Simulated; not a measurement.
# Gate voltage at the highest density: 1T-TiS2 monolayer

A layer charged from two gates alike needs a voltage that grows with the carrier density; the slope is e over the total capacitance.

Set-up. Plane waves with PAW datasets (the program's set soft_2), PBEsol-D3(BJ); isolated slab, charged sheets 4 Å from the outer atoms behind model barriers, atoms held, Fermi-Dirac smearing of 0.02585 eV. The voltage is that of the gates (their mean) against the layer's Fermi level, from the uncharged case, which has no gap over 0.05 eV.

```
  run  added electrons (10¹³ per cm²)  gate voltage (V)
run 1                            0.50              0.14
run 2                            2.00              0.57
run 3                            6.00                 ?
```

Q: Estimate the withheld value from the rows shown.

Two rows fix a line: slope = (0.57 − 0.14) / (2.00 − 0.50) = 0.2867, intercept −0.0034. The capacitance is 1.602/0.2867 = 5.59 µF/cm², against 4.43 µF/cm² for plates 4 Å apart in vacuum on both sides; it is the larger, as where the added charge has its centre outside the outer atoms (not examined here). At 6.00 it gives 0.2867 × 6.00 + (−0.0034) = 1.72 V, beyond the rows fitted. Rounding of the rows alone allows about ±0.032 V there; two rows can't show whether the line holds.

The run itself gives 1.71 V: a miss of −0.01 V, or 0.6 % of the value. The line holds within the rounding of the rows.

Caveats: The gates are model sheets, not atoms, and low densities sample few k-points.

Measured cost of this study's runs, whether or not they are used above (PBEsol-D3(BJ), TiS2, 3 atoms, cutoff 420 eV), all on 4 threads of Arm Neoverse V2, shared host:

| run | charge | k-mesh | wall time |
| --- | --- | --- | --- |
| cell relaxation | 0 | 12×12×1 | 12 s |
| SCF, bands and DOS | 0 | 48×48×1 | 39 s |
| SCF and bands | -0.004772 | 48×48×1 | 53 s |
| SCF and bands | +0.004772 | 48×48×1 | 44 s |
| SCF and bands | -0.01909 | 48×48×1 | 46 s |
| SCF and bands | +0.01909 | 48×48×1 | 43 s |
| SCF, bands and DOS | -0.05727 | 48×48×1 | 44 s |
| SCF, bands and DOS | +0.05727 | 48×48×1 | 46 s |

[Logs are printed without paths, hosts, clocks, repeated set-up lines and the standing remarks that a program may print on its own settings, such as how far it seeks lower states.]
